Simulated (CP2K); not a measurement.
## Near-edge X-ray absorption of 1,3,4-oxadiazole by TDDFT

Aim: the absorption lines of gas-phase 1,3,4-oxadiazole (C K and N K edges), atom by atom, and how they depend on functional, basis and the core-level correction.

Calculated with CP2K 2026.2; linear-response TDDFT with core-valence separation, all-electron GAPW.

### Step 1. Starting point

Bond lengths: C1–N2 1.312 Å, N2–N3 1.381 Å, N3–C4 1.312 Å, C1–O5 1.362 Å, C4–O5 1.362 Å, C1–H6 1.079 Å, C4–H7 1.079 Å. Angles: C1–N2–N3 106.0°, N2–C1–O5 113.4°, N2–C1–H6 129.0°, O5–C1–H6 117.6°, N2–N3–C4 106.0°, N3–C4–O5 113.4°, N3–C4–H7 129.0°, O5–C4–H7 117.6°, C1–O5–C4 101.1°.

### Step 2. Relaxing the start structure

The start structure is a rough guess, built from the bonding pattern.

run.inp reads:

```
&GLOBAL
  PROJECT mol
  RUN_TYPE GEO_OPT
  PRINT_LEVEL LOW
  PREFERRED_DIAG_LIBRARY SCALAPACK
&END GLOBAL
&MOTION
  &GEO_OPT
    OPTIMIZER BFGS
    MAX_ITER 60
    MAX_FORCE 6.0E-4
    MAX_DR 6.0E-3
    RMS_DR 3.0E-3
  &END GEO_OPT
&END MOTION
&FORCE_EVAL
  &DFT
    BASIS_SET_FILE_NAME BASIS_MOLOPT_UZH
    POTENTIAL_FILE_NAME POTENTIAL_UZH
    CHARGE 0
    &MGRID
      CUTOFF 320
      REL_CUTOFF 40
    &END MGRID
    &SCF
      EPS_SCF 1.0E-6
      MAX_SCF 60
    &END SCF
    &XC
      &XC_FUNCTIONAL PBE
      &END XC_FUNCTIONAL
    &END XC
  &END DFT
  &SUBSYS
    &CELL
      ABC 12 12 12
      PERIODIC XYZ
    &END CELL
    &TOPOLOGY
      &CENTER_COORDINATES
      &END CENTER_COORDINATES
    &END TOPOLOGY
    &COORD
      C    -1.052200    0.103400    0.054600
      N    -0.644900   -1.072100    0.471900
      N     0.730200   -1.065400    0.345900
      C     1.043500    0.113600   -0.137600
      O    -0.036600    0.916200   -0.350500
      H    -2.057100    0.492200   -0.005300
      H     2.017000    0.512100   -0.378900
    &END COORD
    &KIND C
      BASIS_SET TZV2P-MOLOPT-PBE-GTH-q4
      POTENTIAL GTH-PBE-q4
    &END KIND
    &KIND N
      BASIS_SET TZV2P-MOLOPT-PBE-GTH-q5
      POTENTIAL GTH-PBE-q5
    &END KIND
    &KIND O
      BASIS_SET TZV2P-MOLOPT-PBE-GTH-q6
      POTENTIAL GTH-PBE-q6
    &END KIND
    &KIND H
      BASIS_SET TZV2P-MOLOPT-PBE-GTH-q1
      POTENTIAL GTH-PBE-q1
    &END KIND
  &END SUBSYS
&END FORCE_EVAL
```

Started as:

```bash
$ OMP_NUM_THREADS=2 cp2k.psmp -i run.inp -o run.out
```

Numbers of over 12 decimals in the logs are rounded to 6 here.

Log:

```text
 [... set-up and first SCF ...]
    15 DIIS/Diag.  0.80E-06    0.9     0.00000088       -48.4266152205 -6.40E-12
  *** SCF run converged in    15 steps ***
  Electronic density on regular grids:        -25.9999999937        0.0000000063
  Core density on regular grids:               25.9999999987       -0.0000000013
  Total charge density on r-space grids:        0.0000000050
  Total charge density g-space grids:           0.0000000050
  Overlap energy of the core charge distribution:               1.194e-06
[...]
Total charge density on r-space grids:        0.0000000316
  Total charge density g-space grids:           0.0000000316
  Overlap energy of the core charge distribution:               1.25092e-06
  Self energy of the core charge distribution:               -120.712730
  Core Hamiltonian energy:                                     35.546397
  Hartree energy:                                              49.395170
  Exchange-correlation energy:                                -12.656762
  Total energy:                                               -48.427925
 ENERGY| Total FORCE_EVAL ( QS ) energy [hartree]            -48.427925
```

Elapsed: 2.6 min, on 2 threads of Arm Neoverse V2, shared host; peak memory 0.98 GiB.

The optimisation converged. Bond lengths (Å): C1–N2 1.296, C1–O5 1.371, N2–N3 1.411, N3–C4 1.297, C4–O5 1.372, C–H 1.083.

### Step 3. C K edge, PBEh(45%), aug-cc-pVDZ

One atom of each bonding pattern is excited: C1 (bonded to N, O and H), counted 2 times.

run.inp reads:

```
&GLOBAL
  PROJECT mol
  RUN_TYPE ENERGY
  PRINT_LEVEL LOW
  PREFERRED_DIAG_LIBRARY SCALAPACK
&END GLOBAL
&FORCE_EVAL
  &DFT
    BASIS_SET_FILE_NAME EMSL_BASIS_SETS
    POTENTIAL_FILE_NAME POTENTIAL
    AUTO_BASIS RI_XAS MEDIUM
    CHARGE 0
    &MGRID
      CUTOFF 300
      REL_CUTOFF 50
      NGRIDS 5
    &END MGRID
    &QS
      METHOD GAPW
    &END QS
    &POISSON
      PERIODIC NONE
      PSOLVER WAVELET
    &END POISSON
    &SCF
      SCF_GUESS ATOMIC
      EPS_SCF 1.0E-07
      MAX_SCF 60
    &END SCF
    &XC
      &XC_FUNCTIONAL
        &HYB_GGA_XC_PBEH
          _BETA 0.45
        &END HYB_GGA_XC_PBEH
      &END XC_FUNCTIONAL
      &HF
        FRACTION 0.45
        &MEMORY
          MAX_MEMORY 3600
        &END MEMORY
      &END HF
    &END XC
    &XAS_TDP
      &DONOR_STATES
        DEFINE_EXCITED BY_INDEX
        ATOM_LIST 1
        STATE_TYPES 1s
        N_SEARCH 5
        LOCALIZE
      &END DONOR_STATES
      TAMM_DANCOFF T
      N_EXCITED 30
      GRID C 150 200
      &KERNEL
        RI_REGION 3
        &XC_FUNCTIONAL
          &HYB_GGA_XC_PBEH
            _BETA 0.45
          &END HYB_GGA_XC_PBEH
        &END XC_FUNCTIONAL
        &EXACT_EXCHANGE
          FRACTION 0.45
        &END EXACT_EXCHANGE
      &END KERNEL
    &END XAS_TDP
    &LOCALIZE
    &END LOCALIZE
  &END DFT
  &SUBSYS
    &CELL
      ABC 13 13 13
      PERIODIC NONE
    &END CELL
    &TOPOLOGY
      &CENTER_COORDINATES
      &END CENTER_COORDINATES
    &END TOPOLOGY
    &COORD
      C    -1.061512    0.092069    0.043949
      N    -0.657716   -1.064780    0.466743
      N     0.749179   -1.049427    0.357044
      C     1.052475    0.116237   -0.124295
      O    -0.039512    0.913760   -0.355484
      H    -2.073410    0.472132   -0.029204
      H     2.030496    0.520010   -0.358754
    &END COORD
    &KIND C
      BASIS_SET aug-cc-pVDZ
      POTENTIAL ALL
    &END KIND
    &KIND N
      BASIS_SET aug-cc-pVDZ
      POTENTIAL ALL
    &END KIND
    &KIND O
      BASIS_SET aug-cc-pVDZ
      POTENTIAL ALL
    &END KIND
    &KIND H
      BASIS_SET aug-cc-pVDZ
      POTENTIAL ALL
    &END KIND
  &END SUBSYS
&END FORCE_EVAL
```

Log:

```text
[banner, memory and clock lines left out]
 [... set-up lines ...]
 [... banner ...]
 TOTAL NUMBERS AND MAXIMUM NUMBERS
  Total number of            - Atomic kinds:                                   4
                             - Atoms:                                          7
                             - Shell sets:                                    50
                             - Shells:                                        55
                             - Primitive Cartesian functions:                 99
                             - Cartesian basis functions:                    143
                             - Spherical basis functions:                    133
  Maximum angular momentum of the orbital basis functions:                     2
 SCF PARAMETERS         Density guess:                                    ATOMIC
                        max_scf:                                              60
                        max_scf_history:                                       0
                        max_diis:                                              4
                        eps_scf:                                        1.00E-07
                        eps_scf_history:                                0.00E+00
                        eps_diis:                                       1.00E-01
                        eps_eigval:                                     1.00E-05
                        level_shift [a.u.]:                             0.000000
                        Mixing method:                           DIRECT_P_MIXING
                        No outer SCF
 Extrapolation method: initial_guess
 Number of electrons:                                                         36
 Number of occupied orbitals:                                                 18
 Number of molecular orbitals:                                                18
 Number of orbital functions:                                                133
 Number of independent orbital functions:                                    133
 SCF WAVEFUNCTION OPTIMIZATION
  Step     Update method      Time    Convergence         Total energy    Change
     1 P_Mix/Diag. 0.40E+00    6.9     0.37313914      -263.2593651372 -2.63E+02
     2 P_Mix/Diag. 0.40E+00    1.9     0.20593195      -262.5271438997  7.32E-01
     3 P_Mix/Diag. 0.40E+00    1.9     0.14428113      -262.1929464932  3.34E-01
     4 P_Mix/Diag. 0.40E+00    1.9     0.09441432      -262.0314257347  1.62E-01
     5 DIIS/Diag.  0.85E-02    1.9     0.06987579      -261.9489953704  8.24E-02
     6 DIIS/Diag.  0.35E-02    1.9     0.00376573      -261.8468606005  1.02E-01
     7 DIIS/Diag.  0.70E-02    1.9     0.00887520      -261.8467536803  1.07E-04
     8 DIIS/Diag.  0.95E-03    1.9     0.00063896      -261.8469036079 -1.50E-04
     9 DIIS/Diag.  0.51E-03    1.9     0.00030081      -261.8469042819 -6.74E-07
    10 DIIS/Diag.  0.11E-03    1.9     0.00005586      -261.8469046843 -4.02E-07
    11 DIIS/Diag.  0.32E-04    1.9     0.00002124      -261.8469046999 -1.57E-08
    12 DIIS/Diag.  0.10E-04    1.9     0.00000455      -261.8469047016 -1.62E-09
    13 DIIS/Diag.  0.69E-05    1.9     0.00000355      -261.8469047016 -4.72E-11
    14 DIIS/Diag.  0.23E-05    1.9     0.00000076      -261.8469047017 -4.49E-11
    15 DIIS/Diag.  0.69E-06    1.9     0.00000024      -261.8469047017 -1.82E-12
    16 DIIS/Diag.  0.22E-06    1.9     0.00000011      -261.8469047017 -5.68E-13
    17 DIIS/Diag.  0.85E-07    1.9     0.00000003      -261.8469047017  3.41E-13
  *** SCF run converged in    17 steps ***
  Electronic density on regular grids:        -26.7053185739        9.2946814261
  Core density on regular grids:               36.0000000000       -0.0000000000
  Hard and soft densities (Lebedev):         -162.9741377780     -153.6794560087
  Total Rho_soft + Rho1_hard - Rho1_soft      -36.0000003432
  Total charge density (r-space):              -0.0000003432
  Total Rho_soft + Rho0_soft (g-space):        -0.0000003929
  Overlap energy of the core charge distribution:               4.31206e-06
  Self energy of the core charge distribution:               -229.555715
  Core Hamiltonian energy:                                    -35.279762
  Hartree energy:                                              79.213620
  Exchange-correlation energy:                                 -7.741117
  Hartree-Fock Exchange energy:                               -14.579644
  GAPW| Exc from hard and soft atomic rho1:                   -11.292611
  GAPW| local Eh = 1 center integrals:                        -42.611680
  Total energy:                                              -261.846905
  !===========================================================================!
  !                              XAS TDP                                      !
  !    Starting TDDFPT driven X-rays absorption spectroscopy calculations     !
  !===========================================================================!
  # Create and initialize the XAS_TDP environment
 LOCALIZE| The spread relative to a set of orbitals is computed
 LOCALIZE| Orbitals to be localized: Those with index between          1 and        5
 LOCALIZE| Spread defined by the Berry phase operator
 LOCALIZE| Optimal unitary transformation generated by Jacobi algorithm
  XAS_TDP| Reference calculation: Restricted Closed-Shell Kohn-Sham
  XAS_TDP| Tamm-Dancoff Approximation (TDA): On
  XAS_TDP| Transition Dipole Representation: VELOCITY
  XAS_TDP| EPS_PGF_XAS: 1.0E-05 (= EPS_PGF_ORB)
  XAS_TDP| EPS_FILTER: 1.0E-10
  XAS_TDP| Radial Grid(s) Info: Kind,  na,  nr
                                   C, 150, 200
  XAS_TDP| RI Region's Radius:  3.00 Ang
  XAS_TDP| XC Kernel Functional(s) used for the kernel:
 [... set-up lines ...]
  XAS_TDP| Exact Exchange Kernel: Yes
  EXACT_EXCHANGE| Scale: 0.450
  EXACT_EXCHANGE| Potential : Coulomb
  EXACT_EXCHANGE| EPS_SCREENING: 1.0E-08
  XAS_TDP| Overlap matrix occupation:  1.00
  # Localizing core orbitals for better identification
    Spread Functional     sum_in -w_i ln(|z_in|^2)    sum_in w_i(1-|z_in|^2)
                          sum_in w_i(1-|z_in|^2)/n
    Initial Spread (Berry) :                 1.3926687648        1.3761769195
                                             0.2752353839
    Localization by iterative Jacobi rotation
    Localization  for spin   1 converged in      2 iterations
    Spread Functional     sum_in -w_i ln(|z_in|^2)    sum_in w_i(1-|z_in|^2)
                          sum_in w_i(1-|z_in|^2)/n
    Total Spread (Berry) :                   0.3920284020        0.3916767469
                                             0.0783353494
  # Diagonalize localized MOs wrt the KS matrix in the subspace of each excited
    atom for better donor state identification.
  # Assign the relevant subset of the    5  lowest energy MOs to excited atoms
                    Associated    Associated        Distance to   MO spread (Ang^2)
  Spin  MO index    atom index     atom kind    MO center (Ang)   -w_i ln(|z_ij|^2)
     1         5             1             C          1.215E-04           2.756E-02
  # Integrating the xc kernel on the atomic grids ...
      Excited atom, natoms in RI_REGION:
                 1                    6
  # Computing the RI 3-center Coulomb integrals ...
  # Computing the RI 3-center Exchange integrals for batch    1(/   1) of 1 atoms of kind: C
  # Start of calculations for donor state of type 1s for atom   1 of kind C
    The following localized MO(s) have been associated with the donor state(s)
    based on the overlap with the components of a minimal STO basis:
                                             Spin   MO index     overlap(sum)
                                                1          5          0.99925
    The next best overlap for spin 1 is 0.00000 for MO with index    1
    Mulliken population analysis retricted to the associated MO(s) yields:
                                                  Spin  MO index     charge
                                                     1         5      1.000
    Calculations done:
    First singlet XAS excitation energy (eV):                282.968346
  !===========================================================================!
  !     End of TDDFPT driven X-rays absorption spectroscopy calculations      !
  !===========================================================================!
 ENERGY| Total FORCE_EVAL ( QS ) energy [hartree]           -261.846905
```

Wall time 43 s (2 threads); peak memory 1.4 GiB.

133 basis functions. The leading line of an atom is its first one with 35 % of the strongest within 2.5 eV of its lowest line over the strength cut. The first lines with a strength over 0.0015, states within 0.01 eV together:

```
                              atom  energy (eV)  states  strength, one atom
C1 (bonded to N, O and H), 2 alike       282.97       1              0.0607
                                         286.80       1              0.0189
                                         287.36       1              0.0202
                                         288.01       1              0.0080
                                         288.45       1              0.0056
                                         288.97       1              0.0063
                                         289.51       1              0.0148
```

On this uncorrected scale the thresholds (GW2X ionisation energy less its shift, from the run below) lie at C1 289.1 eV; lines above them are discretised continuum.

Broadened with Gaussians of full width 0.5 eV, alike atoms added (oscillator strength per eV; rows of zeros left out):

```
E (eV)    sum
282.25  0.001
282.50  0.021
282.75  0.135
283.00  0.224
283.25  0.095
283.50  0.010
286.25  0.003
286.50  0.028
286.75  0.073
287.00  0.066
287.25  0.075
287.50  0.062
287.75  0.028
288.00  0.033
288.25  0.031
288.50  0.028
288.75  0.024
289.00  0.027
289.25  0.036
289.50  0.064
289.75  0.056
290.00  0.027
290.25  0.005
290.50  0.002
290.75  0.008
291.00  0.019
291.25  0.015
291.50  0.003
291.75  0.002
292.00  0.006
292.25  0.010
292.50  0.019
292.75  0.040
293.00  0.052
293.25  0.030
293.50  0.021
293.75  0.020
294.00  0.026
294.25  0.022
294.50  0.012
294.75  0.013
295.00  0.026
295.25  0.037
295.50  0.029
295.75  0.013
296.00  0.040
296.25  0.075
```

### Step 4. GW2X correction, C K edge

Changed: GW2X switched on. The orbitals of the earlier run with this functional and basis are copied in, so most of the SCF is skipped.

Changes to run.inp since step 3:

```diff
@@ -25,3 +25,3 @@
     &SCF
-      SCF_GUESS ATOMIC
+      SCF_GUESS RESTART
       EPS_SCF 1.0E-07
@@ -64,2 +64,4 @@
       &END KERNEL
+      &GW2X
+      &END GW2X
     &END XAS_TDP
```

Log:

```text
 [... SCF ...]
 Total energy:                                              -261.846905
 [...]
  # Start of calculations for donor state of type 1s for atom   1 of kind C
    The following localized MO(s) have been associated with the donor state(s)
    based on the overlap with the components of a minimal STO basis:
                                             Spin   MO index     overlap(sum)
                                                1          5          0.99925
    The next best overlap for spin 1 is 0.00000 for MO with index    1
    Mulliken population analysis retricted to the associated MO(s) yields:
                                                  Spin  MO index     charge
                                                     1         5      1.000
    - GW2X correction for donor MO with spin  1 and MO index    5:
                             iteration                convergence (eV)
                                     1                       11.211768
                                     2                        1.693457
                                     3                        0.016410
                                     4                        0.000001
      Final GW2X shift for this donor MO (eV):   6.179471
    Calculations done:
    First singlet XAS excitation energy (eV):                289.147818
    Ionization potentials for XPS (GW2X):                    295.254681
  !===========================================================================!
  !     End of TDDFPT driven X-rays absorption spectroscopy calculations      !
  !===========================================================================!
 ENERGY| Total FORCE_EVAL ( QS ) energy [hartree]           -260.632742
```

Elapsed: 13 s, on 2 threads; peak memory 1.4 GiB.

The closing ENERGY line (-260.633 Ha) differs from the SCF total energy (-261.847 Ha); it is printed after the GW2X step and isn't used here.

Against PBEh(45%) in aug-cc-pVDZ, the leading line moves by +6.18 eV, to 289.15 eV.

```
atom  GW2X shift (eV)  core ionisation energy (eV)  leading line (eV)  term value (eV)
  C1             6.18                       295.25             289.15             6.10
```

[end of part 1 of 3]

[Banner, clock and machine lines of the logs are left out without a mark of their own.]

[Logs are printed without paths, hosts, clocks, repeated set-up lines and the standing remarks that a program may print on its own settings, such as how far it seeks lower states.]

[Hosts, paths, dates, database ids (printed as entryN), source tags and the programs' standing remarks are cut or masked in the printed files.]
